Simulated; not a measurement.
# CrF6 (R-3): Hubbard U and Hund's J by constrained RPA

Wanted: the parameters of a Hubbard-Kanamori model for CrF6 (R-3).

Main program and level: unnamed code; non-magnetic LDA, then constrained RPA, plane waves, PAW.

This is a report of a sequence of runs, with most program output left out.

### Step 1. The starting structure

It takes space group R-3 (No. 148, trigonal). The conventional cell has a = 4.805 Å, b = 4.805 Å, c = 13.108 Å, α = 90.00°, β = 90.00°, γ = 120.00°. Nearest to Cr lie 6 F at 1.74 Å. Nearest to F lie 1 Cr at 1.74 Å. Farther neighbours and most contacts between anions are not listed.

The cell and positions are those that the Materials Project relaxed with its own functionals (PBE, PBE+U or r2SCAN), kept fixed. The program's search for lower electronic states was switched off, so nothing shows that the state found is the lowest. The default PAW set here is soft_2. Its files were made with PBE.

### Step 2. LDA bands and orbital weights

This step: DFT, LDA, plane waves, PAW.

Contents of input.yaml:

```yaml
crystal:
  lattice:
    - [-0.54342176, 2.55823634, -4.46604437]
    - [-4.46604437, 0.54342176, -2.55823634]
    - [-2.55823634, 4.46604437, -0.54342176]
  atoms:
    - { symbol: Cr, position: [0.0, 0.0, 0.0] }
    - { symbol: F, position: [0.36859872, 0.0818433, 0.77900413] }
    - { symbol: F, position: [0.0818433, 0.77900413, 0.36859872] }
    - { symbol: F, position: [0.22099587, 0.63140128, 0.9181567] }
    - { symbol: F, position: [0.9181567, 0.22099587, 0.63140128] }
    - { symbol: F, position: [0.63140128, 0.9181567, 0.22099587] }
    - { symbol: F, position: [0.77900413, 0.36859872, 0.0818433] }
kpoints:
  mp_grid: { grid: [6, 6, 6] }
  band_path:
    path:
      - [[0.0, 0.0, 0.0], [-0.5, -0.5, -0.5], [-0.5, -0.23385172, -0.76614828]]
      - [[-0.23385172, 0.23385172, -0.5], [0.0, 0.0, -0.5], [0.0, 0.0, 0.0], [0.0, 0.36692586, -0.36692586]]
      - [[-0.36692586, 0.0, -0.63307414], [-0.5, 0.0, -0.5], [0.0, 0.0, 0.0]]
    npoints: 10
hamiltonian:
  xc: lda
scf:
  occupations: { method: gaussian, width: 0.08 }
  n_extra_bands: 19
  max_iter: 150
  lower_state_search: "off"
output:
  eigenvalues: true
  fatbands: true
  write_density: true
  write_potential: true
  elf: true
  volumetric_format: npy
```

Started as:

```sh
$ dft run input.yaml --threads 4 --pin off --max-ram 9216MiB --backend cpu --events-out ev --progress --plain --runs-dir out
```

Wall time 2 s (4 threads of AMD EPYC 9R45, shared host); peak memory 0.55 GiB.

This step gave:

```yaml
filled_bands: 28
gap: 1.842 eV
valence_top_at: F
conduction_bottom_at: Γ
least_direct_gap: 1.899 eV
```

The gap is indirect, with the least direct gap 0.06 eV higher.

The electronic bands at the labelled points (eV, zero at the Fermi level):

```csv
point,band 25,band 26,band 27,band 28,band 29,band 30,band 31,band 32
Γ,-1.21,-1.17,-1.13,-1.13,0.92,1.13,1.13,4.44
halfway,-1.24,-1.24,-1.06,-1.06,1.02,1.18,1.18,4.40
T,-1.27,-1.27,-1.07,-1.07,1.09,1.22,1.22,4.37
halfway,-1.42,-1.16,-1.05,-1.05,1.14,1.17,1.26,4.31
H2,-1.63,-1.08,-1.05,-0.95,1.11,1.16,1.29,4.28
jump to H0,-1.63,-1.08,-1.05,-0.95,1.11,1.16,1.29,4.28
halfway,-1.47,-1.10,-1.04,-0.95,1.06,1.12,1.28,4.29
L,-1.28,-1.17,-1.07,-1.00,0.96,1.11,1.33,4.30
halfway,-1.26,-1.18,-1.10,-1.00,1.02,1.08,1.22,4.37
Γ,-1.21,-1.17,-1.13,-1.13,0.92,1.13,1.13,4.44
halfway,-1.39,-1.11,-1.03,-1.02,1.05,1.10,1.21,4.37
S0,-1.41,-1.13,-1.04,-0.92,1.07,1.16,1.29,4.27
jump to S2,-1.41,-1.13,-1.04,-0.92,1.07,1.16,1.29,4.27
halfway,-1.38,-1.17,-1.06,-0.92,1.01,1.16,1.34,4.25
F,-1.35,-1.21,-1.07,-0.92,0.98,1.17,1.36,4.24
halfway,-1.33,-1.16,-1.10,-0.98,1.01,1.16,1.21,4.34
Γ,-1.21,-1.17,-1.13,-1.13,0.92,1.13,1.13,4.44
```

Of the projections kept (Cr 3d, F 2p), the largest for each band there; the rest of the weight can lie on other orbitals:

```csv
point,band 25,band 26,band 27,band 28,band 29,band 30,band 31,band 32
Γ,F 2p 1.00,F 2p 0.99,F 2p 0.99,F 2p 0.99,Cr 3d 0.59,Cr 3d 0.57,Cr 3d 0.57,Cr 3d 0.53
T,F 2p 1.00,F 2p 1.00,F 2p 0.99,F 2p 0.99,Cr 3d 0.56,Cr 3d 0.56,Cr 3d 0.56,Cr 3d 0.54
H2,F 2p 1.00,F 2p 1.00,F 2p 1.00,F 2p 1.00,Cr 3d 0.55,Cr 3d 0.55,Cr 3d 0.55,Cr 3d 0.55
H0,F 2p 1.00,F 2p 1.00,F 2p 1.00,F 2p 1.00,Cr 3d 0.55,Cr 3d 0.55,Cr 3d 0.55,Cr 3d 0.55
L,F 2p 1.00,F 2p 0.99,F 2p 0.99,F 2p 1.00,Cr 3d 0.58,Cr 3d 0.56,Cr 3d 0.55,Cr 3d 0.55
Γ,F 2p 1.00,F 2p 0.99,F 2p 0.99,F 2p 0.99,Cr 3d 0.59,Cr 3d 0.57,Cr 3d 0.57,Cr 3d 0.53
```

Electrostatic potential energy in the ac plane of the conventional cell at fractional y = 0.000, with atoms of Cr and F within 0.2 Å of it. With pseudopotentials it is smooth inside the atoms' cores, unlike the true potential.

Values in eV, 24 rows by 14 columns, each cell a mean:
```
-42 -37 -17   0   6   8   9   8   3 -11 -16 -14 -30 -41
-15  -8   0   5   8   9   9   7 -19 -40 -42 -31  -8 -13
  5   6   7   8   9   9   9   8  -5 -25 -28 -11   5   5
  9   9   9   9   9  10  10  10   9   8   7   8   9   9
 10  10   9   8   4   2   7   9   9  10  10  10  10  10
 10  10   8  -8 -32 -37 -22   5   8   9   9   9  10  10
 10   9   8  -9 -33 -38 -24   3   7   8   9   9   9  10
  9   9   9   7   2  -1   3   5   6   7   8   9   9   9
 10   9   9   8   8   6   5   3  -7 -11  -2   7   9   9
 10  10   9   9   8   8   7  -9 -37 -41 -30   0   9  10
 10  10  10   9   9   9   8   1 -19 -26 -13   6   9  10
 10  10  10  10  10   9   9   9   8   8   9   9  10  10
 10  10   9   8   4   3   7   9   9  10  10  10  10  10
 10  10   8 -11 -33 -35 -18   6   8   9   9   9  10  10
 10   9   7 -11 -34 -37 -20   5   7   8   9   9   9  10
  9   9   9   7   2   0   3   5   6   7   8   9   9   9
  9   9   9   8   8   6   5   2  -9 -11  -1   8   9   9
 10  10   9   9   8   8   6 -14 -38 -41 -28   2   9  10
 10  10  10   9   9   9   8  -1 -22 -26 -12   6   9  10
  9   9  10   9   9  10   9   9   8   8   9   9  10   9
  8   8   8   3   1   5   9  10  10  10   9   9   8   8
  2   3  -8 -33 -38 -27   2   9   9   9   8   7   5   3
-26 -18 -18 -36 -40 -28   2   9   9   8   6   1 -11 -24
-43 -40 -22  -6  -3   4   8   9   8   7   3 -10 -34 -42
```
Columns run along a (4.8 Å; values clipped at the 3rd and 97th percentile), rows up along c (13.1 Å), edges of the conventional cell, whose origin can differ from the input's. Atoms in or near the plane, at fractional coordinates: Cr at (0.00, 0.00), F at (0.66, 0.26), F at (0.63, 0.59), F at (0.29, 0.08), F at (0.37, 0.41), F at (0.34, 0.74), F at (0.71, 0.92).

ELF in the ac plane of the conventional cell at fractional y = 0.000, with atoms of Cr and F within 0.2 Å of it. It is the smooth field of the valence electrons, not physical close to the nuclei.

Values, 24 rows by 14 columns, each cell a mean:
```
0.79 0.57 0.18 0.08 0.08 0.05 0.03 0.27 0.60 0.71 0.66 0.42 0.41 0.72
0.19 0.13 0.09 0.06 0.03 0.01 0.09 0.58 0.81 0.69 0.61 0.72 0.43 0.20
0.05 0.05 0.04 0.03 0.01 0.01 0.06 0.44 0.74 0.78 0.76 0.74 0.46 0.10
0.01 0.01 0.01 0.03 0.05 0.08 0.04 0.07 0.26 0.43 0.46 0.33 0.13 0.02
0.00 0.02 0.16 0.41 0.60 0.64 0.53 0.23 0.04 0.02 0.02 0.01 0.01 0.00
0.01 0.10 0.50 0.77 0.78 0.74 0.80 0.62 0.17 0.02 0.01 0.01 0.01 0.01
0.01 0.10 0.50 0.77 0.76 0.71 0.77 0.57 0.16 0.03 0.02 0.01 0.01 0.01
0.00 0.02 0.15 0.39 0.55 0.56 0.41 0.19 0.14 0.17 0.12 0.04 0.01 0.00
0.00 0.01 0.01 0.03 0.06 0.08 0.15 0.41 0.65 0.71 0.66 0.44 0.14 0.01
0.01 0.01 0.02 0.02 0.02 0.05 0.37 0.75 0.75 0.69 0.80 0.73 0.33 0.03
0.00 0.01 0.01 0.01 0.01 0.03 0.27 0.67 0.79 0.78 0.78 0.63 0.24 0.02
0.00 0.00 0.01 0.02 0.06 0.06 0.05 0.18 0.36 0.44 0.35 0.18 0.04 0.00
0.00 0.03 0.21 0.46 0.61 0.62 0.47 0.19 0.03 0.02 0.01 0.01 0.01 0.00
0.01 0.12 0.54 0.78 0.77 0.76 0.79 0.56 0.13 0.01 0.01 0.02 0.01 0.01
0.01 0.12 0.53 0.78 0.76 0.72 0.76 0.52 0.13 0.02 0.02 0.02 0.01 0.01
0.00 0.03 0.17 0.41 0.56 0.55 0.38 0.16 0.14 0.17 0.11 0.04 0.01 0.00
0.00 0.01 0.01 0.03 0.06 0.08 0.17 0.46 0.66 0.71 0.65 0.41 0.12 0.01
0.00 0.01 0.01 0.01 0.02 0.07 0.43 0.77 0.73 0.69 0.80 0.71 0.30 0.02
0.00 0.01 0.01 0.01 0.01 0.04 0.33 0.71 0.79 0.78 0.77 0.59 0.21 0.02
0.00 0.01 0.03 0.07 0.08 0.05 0.05 0.24 0.42 0.44 0.33 0.14 0.03 0.00
0.02 0.11 0.40 0.60 0.65 0.55 0.28 0.06 0.02 0.02 0.01 0.01 0.02 0.02
0.07 0.28 0.70 0.74 0.70 0.79 0.70 0.26 0.02 0.01 0.03 0.05 0.07 0.06
0.37 0.30 0.55 0.69 0.66 0.79 0.71 0.25 0.02 0.02 0.05 0.08 0.15 0.32
0.88 0.68 0.30 0.42 0.57 0.53 0.28 0.05 0.09 0.17 0.16 0.12 0.48 0.83
```
Columns run along a (4.8 Å), rows up along c (13.1 Å), edges of the conventional cell, whose origin can differ from the input's. Atoms in or near the plane, at fractional coordinates: Cr at (0.00, 0.00), F at (0.66, 0.26), F at (0.63, 0.59), F at (0.29, 0.08), F at (0.37, 0.41), F at (0.34, 0.74), F at (0.71, 0.92).

### Step 3. Constrained RPA: Cr t2g, bands c1 to c3, 4×4×4 mesh, medium accuracy

Constrained RPA screens the interaction with every transition except those inside the target bands, which a later many-body model would treat itself.

This step: constrained RPA on LDA, plane waves, PAW.

input.yaml, the sections that differ from step 2:

```yaml
kpoints:
  mp_grid: { grid: [6, 6, 6] }
output:
  crpa:
    kmesh: [4, 4, 4]
    target_bands: [c1, c3]
    projections: [{ species: Cr, l: d, shell: 3, orbitals: [dxz, dyz, dxy] }]
  local_orbitals:
    kmesh: [8, 8, 8]
    orbitals: [{ species: Cr, l: d, shell: 3, orbitals: [dxz, dyz, dxy] }]
    window: { bands: [c1, c3] }
    seedname: lo
# crystal, hamiltonian, scf: as in step 2
```

Elapsed: 48 s, on 4 threads; peak memory 0.76 GiB; 3 min of CPU time.

This step gave:

```
U                                                 : 4.409 eV
U prime (inter-orbital)                           : 3.605 eV
J                                                 : 0.3273 eV
bare V                                            : 15.79 eV
bare J                                            : 0.4791 eV
stated bound on U                                 : 0.01362 eV
U over bare V                                     : 0.2792
electrons in the window                           : 0
head of the constrained inverse dielectric matrix : 0.3106
least eigenvalue of the projection's overlap      : 0.5430
target functions                                  : 3
bands in the sums                                 : 62
r.m.s. miss of the model bands                    : 8.30e-5 eV
width of the target bands                         : 0.4371 eV
weight of the projected orbitals in the window    : 0.5614
```

On the Cr t2g shell, screening brings the on-site interaction from 15.8 eV down to U = 4.41 eV.

Kanamori averages over each shell's functions. Crpa shells, by row:

```csv
site,element,shell,orbitals,U (eV),U' (eV),J (eV),bare V (eV),bare V' (eV),bare J (eV),bound on U (eV)
1,Cr,3D,3,4.409,3.605,0.3273,15.79,14.52,0.4791,0.01362
```

Density-density elements U_iijj, eV. U matrix, by row:

```csv
orbital,Cr1 dxz,Cr1 dyz,Cr1 dxy
Cr1 dxz,4.409,3.605,3.605
Cr1 dyz,3.605,4.409,3.605
Cr1 dxy,3.605,3.605,4.409
```

Exchange elements U_ijji, eV. J matrix, by row:

```csv
orbital,Cr1 dxz,Cr1 dyz,Cr1 dxy
Cr1 dxz,-,0.327,0.327
Cr1 dyz,0.327,-,0.327
Cr1 dxy,0.327,0.327,-
```

Projected local orbitals of the target window. Electronic bands along the path, in eV, zero at the Fermi level; # counts the bands kept:

```csv
point,#1,#2,#3
Γ,0.92,1.13,1.13
halfway,1.02,1.18,1.18
T,1.09,1.22,1.22
halfway,1.14,1.17,1.26
H2,1.11,1.16,1.29
jump to H0,1.11,1.16,1.29
halfway,1.06,1.12,1.28
L,0.96,1.11,1.33
halfway,1.02,1.08,1.22
Γ,0.92,1.13,1.13
halfway,1.05,1.10,1.21
S0,1.07,1.16,1.29
jump to S2,1.07,1.16,1.29
halfway,1.01,1.16,1.34
F,0.98,1.17,1.36
halfway,1.01,1.16,1.21
Γ,0.92,1.13,1.13
```

The same for Kohn-Sham, solved directly:

```csv
point,#1,#2,#3
Γ,0.92,1.13,1.13
T,1.09,1.22,1.22
H2,1.11,1.16,1.29
H0,1.11,1.16,1.29
L,0.96,1.11,1.33
Γ,0.92,1.13,1.13
S0,1.07,1.16,1.29
S2,1.07,1.16,1.29
F,0.98,1.17,1.36
Γ,0.92,1.13,1.13
```

Onsite levels, by row:

```csv
orbital,level less Fermi level (eV)
Cr1 dxz,1.154
Cr1 dyz,1.154
Cr1 dxy,1.154
```

Largest distinct elements between sites. Hoppings, by row:

```csv
from,to,cell,distance (Å),t (eV)
Cr1 dxz,Cr1 dyz,1 0 -1,4.805,0.0379
Cr1 dyz,Cr1 dyz,1 0 0,5.175,-0.0373
Cr1 dxy,Cr1 dxz,0 1 0,5.175,0.0127
Cr1 dyz,Cr1 dyz,0 1 -1,4.805,-0.0077
Cr1 dyz,Cr1 dyz,0 0 -1,5.175,0.0066
Cr1 dxz,Cr1 dxy,0 1 -1,4.805,-0.0065
Cr1 dyz,Cr1 dxy,0 -1 0,5.175,0.0049
Cr1 dyz,Cr1 dyz,-1 0 1,4.805,-0.0047
Cr1 dyz,Cr1 dyz,2 0 0,10.35,-0.0023
Cr1 dxy,Cr1 dxz,0 0 1,5.175,0.0017
Cr1 dyz,Cr1 dyz,-1 -1 2,8.322,-0.0017
Cr1 dyz,Cr1 dyz,0 -2 2,9.61,-0.0014
```

### Step 4. Constrained RPA: Cr d, bands c1 to c5, 4×4×4 mesh, medium accuracy

Changes to input.yaml since step 3:

```diff
@@ -25,8 +25,8 @@
     kmesh: [4, 4, 4]
-    target_bands: [c1, c3]
-    projections: [{ species: Cr, l: d, shell: 3, orbitals: [dxz, dyz, dxy] }]
+    target_bands: [c1, c5]
+    projections: [{ species: Cr, l: d, shell: 3 }]
   local_orbitals:
     kmesh: [8, 8, 8]
-    orbitals: [{ species: Cr, l: d, shell: 3, orbitals: [dxz, dyz, dxy] }]
-    window: { bands: [c1, c3] }
+    orbitals: [{ species: Cr, l: d, shell: 3 }]
+    window: { bands: [c1, c5] }
     seedname: lo
```

It took 2 min on 4 threads; peak memory 0.82 GiB; 7.7 min of CPU time.

Numbers from this step:

```yaml
u: 4.517 eV
u_prime_inter_orbital: 3.736 eV
j: 0.3343 eV
bare_v: 16.06 eV
bare_j: 0.4808 eV
stated_bound_on_u: 0.007508 eV
u_over_bare_v: 0.2812
electrons_in_the_window: 0
head_of_the_constrained_inverse_dielectric_matrix: 0.3109
least_eigenvalue_of_the_projection_s_overlap: 0.5098
target_functions: 5
bands_in_the_sums: 66
r_m_s_miss_of_the_model_bands: 9.39e-5 eV
width_of_the_target_bands: 3.522 eV
weight_of_the_projected_orbitals_in_the_window: 0.5516
```

On the Cr d shell, screening brings the on-site interaction from 16.1 eV down to U = 4.52 eV.

Kanamori averages over each shell's functions. Crpa shells, by row:

```csv
site,element,shell,orbitals,U (eV),U' (eV),J (eV),bare V (eV),bare V' (eV),bare J (eV),bound on U (eV)
1,Cr,3D,5,4.517,3.736,0.3343,16.06,14.85,0.4808,0.007508
```

Density-density elements U_iijj, eV. U matrix, by row:

```csv
orbital,Cr1 dz2,Cr1 dxz,Cr1 dyz,Cr1 dx2-y2,Cr1 dxy
Cr1 dz2,4.672,3.901,3.901,3.733,3.599
Cr1 dxz,3.901,4.414,3.61,3.7,3.61
Cr1 dyz,3.901,3.61,4.414,3.7,3.61
Cr1 dx2-y2,3.733,3.7,3.7,4.672,4.002
Cr1 dxy,3.599,3.61,3.61,4.002,4.414
```

Exchange elements U_ijji, eV. J matrix, by row:

```csv
orbital,Cr1 dz2,Cr1 dxz,Cr1 dyz,Cr1 dx2-y2,Cr1 dxy
Cr1 dz2,-,0.288,0.289,0.47,0.368
Cr1 dxz,0.288,-,0.327,0.342,0.327
Cr1 dyz,0.289,0.327,-,0.342,0.327
Cr1 dx2-y2,0.47,0.342,0.342,-,0.262
Cr1 dxy,0.368,0.327,0.327,0.262,-
```

Projected local orbitals of the target window. Electronic bands along the path, in eV, zero at the Fermi level; # counts the bands kept:

```csv
point,#1,#2,#3,#4
Γ,0.92,1.13,1.13,4.44
halfway,1.02,1.18,1.18,4.40
T,1.09,1.22,1.22,4.37
halfway,1.14,1.17,1.26,4.31
H2,1.11,1.16,1.29,4.28
jump to H0,1.11,1.16,1.29,4.28
halfway,1.06,1.12,1.28,4.29
L,0.96,1.11,1.33,4.30
halfway,1.02,1.08,1.22,4.37
Γ,0.92,1.13,1.13,4.44
halfway,1.05,1.10,1.21,4.37
S0,1.07,1.16,1.29,4.27
jump to S2,1.07,1.16,1.29,4.27
halfway,1.01,1.16,1.34,4.25
F,0.98,1.17,1.36,4.24
halfway,1.01,1.16,1.21,4.34
Γ,0.92,1.13,1.13,4.44
```

The same for Kohn-Sham, solved directly:

```csv
point,#1,#2,#3,#4
Γ,0.92,1.13,1.13,4.44
T,1.09,1.22,1.22,4.37
H2,1.11,1.16,1.29,4.28
H0,1.11,1.16,1.29,4.28
L,0.96,1.11,1.33,4.30
Γ,0.92,1.13,1.13,4.44
S0,1.07,1.16,1.29,4.27
S2,1.07,1.16,1.29,4.27
F,0.98,1.17,1.36,4.24
Γ,0.92,1.13,1.13,4.44
```

Onsite levels, by row:

```csv
orbital,level less Fermi level (eV)
Cr1 dz2,4.351
Cr1 dxz,1.158
Cr1 dyz,1.158
Cr1 dx2-y2,4.351
Cr1 dxy,1.158
```

Largest distinct elements between sites. Hoppings, by row:

```csv
from,to,cell,distance (Å),t (eV)
Cr1 dyz,Cr1 dz2,-1 0 0,5.175,-0.0562
Cr1 dxy,Cr1 dx2-y2,0 0 1,5.175,0.0489
Cr1 dxz,Cr1 dx2-y2,0 1 0,5.175,0.0484
Cr1 dz2,Cr1 dxy,1 0 -1,4.805,-0.039
Cr1 dyz,Cr1 dxz,-1 0 1,4.805,0.0381
Cr1 dyz,Cr1 dyz,-1 0 0,5.175,-0.037
Cr1 dyz,Cr1 dx2-y2,-1 1 0,4.805,-0.0338
Cr1 dxz,Cr1 dz2,0 -1 0,5.175,-0.0286
Cr1 dxy,Cr1 dz2,0 0 1,5.175,0.0276
Cr1 dx2-y2,Cr1 dx2-y2,0 0 1,5.175,0.0258
Cr1 dxy,Cr1 dx2-y2,-1 1 0,4.805,0.0257
Cr1 dx2-y2,Cr1 dxy,0 1 -1,4.805,-0.023
```

### Step 5. Constrained RPA: Cr t2g + anion p, bands v18 to c3, 4×4×4 mesh, medium accuracy

Changes to input.yaml since step 4:

```diff
@@ -25,8 +25,12 @@
     kmesh: [4, 4, 4]
-    target_bands: [c1, c5]
-    projections: [{ species: Cr, l: d, shell: 3 }]
+    target_bands: [v18, c3]
+    projections:
+      - { species: Cr, l: d, shell: 3, orbitals: [dxz, dyz, dxy] }
+      - { species: F, l: p, shell: 2 }
   local_orbitals:
     kmesh: [8, 8, 8]
-    orbitals: [{ species: Cr, l: d, shell: 3 }]
-    window: { bands: [c1, c5] }
+    orbitals:
+      - { species: Cr, l: d, shell: 3, orbitals: [dxz, dyz, dxy] }
+      - { species: F, l: p, shell: 2 }
+    window: { bands: [v18, c3] }
     seedname: lo
```

Elapsed: 5.6 min, on 4 threads; peak memory 1.1 GiB.

Numbers from this step:

* U: 9.231 eV
* U prime (inter-orbital): 7.790 eV
* J: 0.7198 eV
* bare V: 22.78 eV
* bare J: 0.8812 eV
* stated bound on U: 0.01725 eV
* U over bare V: 0.4053
* electrons in the window: 36
* head of the constrained inverse dielectric matrix: 0.4857
* least eigenvalue of the projection's overlap: 0.5948
* target functions: 21
* bands in the sums: 62
* r.m.s. miss of the model bands: 9.00e-5 eV
* width of the target bands: 6.714 eV
* weight of the projected orbitals in the window: 0.9779

On the Cr t2g shell, screening brings the on-site interaction from 22.8 eV down to U = 9.23 eV.

Kanamori averages over each shell's functions. Crpa shells, by row:

```csv
site,element,shell,orbitals,U (eV),U' (eV),J (eV),bare V (eV),bare V' (eV),bare J (eV),bound on U (eV)
1,Cr,3D,3,9.231,7.79,0.7198,22.78,21.01,0.8812,0.01725
2,F,2P,3,10.55,8.648,0.8908,23.13,20.74,1.123,0.02872
3,F,2P,3,10.55,8.648,0.8908,23.13,20.74,1.123,0.02872
4,F,2P,3,10.55,8.648,0.8908,23.13,20.74,1.123,0.02872
5,F,2P,3,10.55,8.648,0.8908,23.13,20.74,1.123,0.02872
6,F,2P,3,10.55,8.648,0.8908,23.13,20.74,1.123,0.02872
7,F,2P,3,10.55,8.648,0.8908,23.13,20.74,1.123,0.02872
```

Projected local orbitals of the target window. The electronic bands at the labelled points (eV, zero at the Fermi level; v1 is the highest filled band, c1 the lowest empty one):

```csv
point,v4,v3,v2,v1,c1,c2,c3
Γ,-1.21,-1.17,-1.13,-1.13,0.92,1.13,1.13
halfway,-1.24,-1.24,-1.06,-1.06,1.02,1.18,1.18
T,-1.27,-1.27,-1.07,-1.07,1.09,1.22,1.22
halfway,-1.42,-1.16,-1.05,-1.05,1.14,1.17,1.26
H2,-1.63,-1.08,-1.05,-0.95,1.11,1.16,1.29
jump to H0,-1.63,-1.08,-1.05,-0.95,1.11,1.16,1.29
halfway,-1.47,-1.10,-1.04,-0.95,1.06,1.12,1.28
L,-1.28,-1.17,-1.07,-1.00,0.96,1.11,1.33
halfway,-1.26,-1.18,-1.10,-1.00,1.02,1.08,1.22
Γ,-1.21,-1.17,-1.13,-1.13,0.92,1.13,1.13
halfway,-1.39,-1.11,-1.03,-1.02,1.05,1.10,1.21
S0,-1.41,-1.13,-1.04,-0.92,1.07,1.16,1.29
jump to S2,-1.41,-1.13,-1.04,-0.92,1.07,1.16,1.29
halfway,-1.38,-1.17,-1.06,-0.92,1.01,1.16,1.34
F,-1.35,-1.21,-1.07,-0.92,0.98,1.17,1.36
halfway,-1.33,-1.16,-1.10,-0.98,1.01,1.16,1.21
Γ,-1.21,-1.17,-1.13,-1.13,0.92,1.13,1.13
```

The same for Kohn-Sham, solved directly:

```csv
point,v4,v3,v2,v1,c1,c2,c3
Γ,-1.21,-1.17,-1.13,-1.13,0.92,1.13,1.13
T,-1.27,-1.27,-1.07,-1.07,1.09,1.22,1.22
H2,-1.63,-1.08,-1.05,-0.95,1.11,1.16,1.29
H0,-1.63,-1.08,-1.05,-0.95,1.11,1.16,1.29
L,-1.28,-1.17,-1.07,-1.00,0.96,1.11,1.33
Γ,-1.21,-1.17,-1.13,-1.13,0.92,1.13,1.13
S0,-1.41,-1.13,-1.04,-0.92,1.07,1.16,1.29
S2,-1.41,-1.13,-1.04,-0.92,1.07,1.16,1.29
F,-1.35,-1.21,-1.07,-0.92,0.98,1.17,1.36
Γ,-1.21,-1.17,-1.13,-1.13,0.92,1.13,1.13
```

[end of part 1 of 2]

[Paths, hosts, dates, memory and timing lines, banners, echoed tables and standing remarks are left out of the program output.]

[Logs are printed without paths, hosts, clocks, repeated set-up lines and the standing remarks that a program may print on its own settings, such as how far it seeks lower states.]

[Runs of the session that timed out or met a known fault of the program may be left out.]

[Hosts, paths, dates, database ids (printed as entryN), source tags and the programs' standing remarks are cut or masked in the printed files.]
